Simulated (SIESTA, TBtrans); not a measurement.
# SZP against a PBE, DZP reference: layers and gaps between bulk metals

How far does the conductance move between the reference level (PBE, DZP, the Hamiltonian of a periodic cell) and SZP, and what does the change save or cost?

Set-up. SIESTA 5.4.2 with TranSIESTA and TBtrans: numerical atomic orbitals, PseudoDojo norm-conserving files converted to PSML, energy shift 0.01 Ry unless named, half-infinite leads by self-energies, 300 K. The conductance is the thermal mean of T(E) in units of G0 = 2e²/h for one cell. Reference: PBE, DZP, the Hamiltonian of a periodic cell. Compared level: one orbital a valence shell with polarisation, also from a periodic cell. Both levels of a row ran on one geometry, relaxed or as built as listed.

The runs side by side:

```
row                                                                junction  relaxed  channels of the lead, reference  G (G0), reference  G (G0), SZP    ratio  r.m.s. difference of T(E), ±0.6 eV  core-min, reference  core-min, SZP
  1        5 atomic layers of Ge(001), Ge-terminated, between Au(100) leads      yes                             1.92              0.624        0.621    0.995                               0.011                   46             16
  2       13 atomic layers of Ge(001), Ge-terminated, between Pt(100) leads      yes                             4.12              0.120        0.111    0.925                              0.0098                  130             50
  3                     7 atomic layers of Si(001) between CoSi2(001) leads      yes                             1.54              0.109       0.0969    0.890                               0.013                   84             28
  4      7 atomic layers of AlAs(001), As-terminated, between Pt(100) leads      yes                             4.12              0.105        0.100    0.956                              0.0079                   69             26
  5  1 layer of LiF(001) between ordered CoFe, Fe at both faces (100) leads      yes                             0.97              0.103       0.0965    0.936                               0.012                   80             28
  6        9 atomic layers of GaP(001), P-terminated, between Pt(100) leads      yes                             4.12             0.0977       0.0952    0.975                              0.0055                   72             28
  7      11 atomic layers of InAs(001), As-terminated, between W(100) leads      yes                             2.57             0.0874       0.0947     1.08                               0.015                   44             17
  8       21 atomic layers of Ge(001), Ge-terminated, between Au(100) leads      yes                             1.83             0.0703       0.0607    0.864                               0.010                   95             38
  9     17 atomic layers of ZnSe(001), Se-terminated, between Ag(100) leads      yes                             1.84            4.48e−4      2.79e−6  0.00622                              0.0029                   95             36
 10                              4 layers of LiF(001) between Ag(100) leads      yes                             0.90            4.61e−6      3.55e−6    0.770                              1.7e−6                   14            5.9
```

**Answer.** 6 of the 10 junctions come within 10 % of PBE with DZP, and 9 within a factor of 2. The geometric mean of the ratios, exp of the mean of their logarithms, is exp(−0.574) = 0.563, so SZP leans low here: 9 of 10 ratios lie on that side of 1; without the row that departs most the mean is 0.929. The largest departure in the logarithm is row 9 (17 atomic layers of ZnSe(001), Se-terminated, between Ag(100) leads), a ratio of 0.00622. The cost is 0.34 to 0.43 times that of the reference, 0.38 at the median.

Caveats: DZP is a reference here, not the truth: the basis is incomplete, most of all across vacuum, semilocal functionals misplace levels, and spin-orbit coupling is left out. Row 5 is spin-polarised from a ferromagnetic start (T and channels are means of the spins), the others not. Films keep the lead's in-plane lattice, and transverse meshes can differ between rows. Times come from shared hosts. Of the 1065 sessions of this class, the number left out whole is 284, for an early edition of the runs, faulty files, no convergence, a gapped lead or one at a band edge, G over 15 % from T(E_F), a Fermi level near vacuum, forces over 9 eV/Å or a relaxation far from its end, over 0.1 electron out of balance, couplings past the next layer or a poor join to the electrodes, a rerun that disagreed, or no guest. 242 sessions, partly the same, have records that are kept apart from joined tables.

Measured cost of this study's runs, whether or not they are used above, on shared hosts:

| program | run | level | formula | atoms | k-mesh | basis | transverse mesh | hardware | runs | wall time |
| --- | --- | --- | --- | --- | --- | --- | --- | --- | --- | --- |
| SIESTA | relaxation | PBE | various | 20 to 47 | 3×3×1 to 6×6×2 | DZP | – | 4 MPI ranks of Arm Neoverse V1 | 6 | 3.7 to 15 min each |
| SIESTA | SCF | PBE | various | 4 to 47 | 6×6×2 to 10×10×2 | DZP; SZP | 8×8 to 18×18 | 4 MPI ranks of Arm Neoverse V1 | 24 | 8 s to 24 min each |
| TBtrans | transmission | PBE | various | 20 to 47 | 6×6×2 to 10×10×2 | DZP; SZP | 8×8 to 18×18 | 4 MPI ranks of Arm Neoverse V1 | 12 | 26 s to 9.5 min each |
| SIESTA | relaxation | PBE | Co4Si11; Ga4P5Pt26; In5As6W26 | 35 to 45 | 4×4×1 to 5×5×1 | DZP | – | 4 MPI ranks of Arm Neoverse V2 | 3 | 6.1 to 20 min each |
| SIESTA | SCF | PBE | various | 8 to 45 | 6×6×2 to 8×8×2 | DZP; SZP | 12×12 to 14×14 | 4 MPI ranks of Arm Neoverse V2 | 12 | 11 s to 14 min each |
| TBtrans | transmission | PBE | Co4Si11; Ga4P5Pt26; In5As6W26 | 35 to 45 | 6×6×2 to 8×8×2 | DZP; SZP | 12×12 to 14×14 | 4 MPI ranks of Arm Neoverse V2 | 6 | 67 s to 7 min each |
| SIESTA | relaxation | PBE, spin-polarised | LiFe9Co8F | 19 | 4×4×1 | DZP | – | 4 MPI ranks of Arm Neoverse V1 | 1 | 4 min |
| SIESTA | SCF | PBE, spin-polarised | FeCo; LiFe9Co8F | 6 to 19 | 10×10×2 | DZP; SZP | 18×18 | 4 MPI ranks of Arm Neoverse V1 | 4 | 35 s to 7.4 min each |
| TBtrans | transmission | PBE, spin-polarised | LiFe9Co8F | 19 | 10×10×2 | DZP; SZP | 18×18 | 4 MPI ranks of Arm Neoverse V1 | 2 | 3.7 to 11 min each |

Each time is that of one step. Some steps read the files of earlier runs, which need not all be listed here.

[Logs are printed without paths, hosts, clocks, repeated set-up lines and the standing remarks that a program may print on its own settings, such as how far it seeks lower states.]
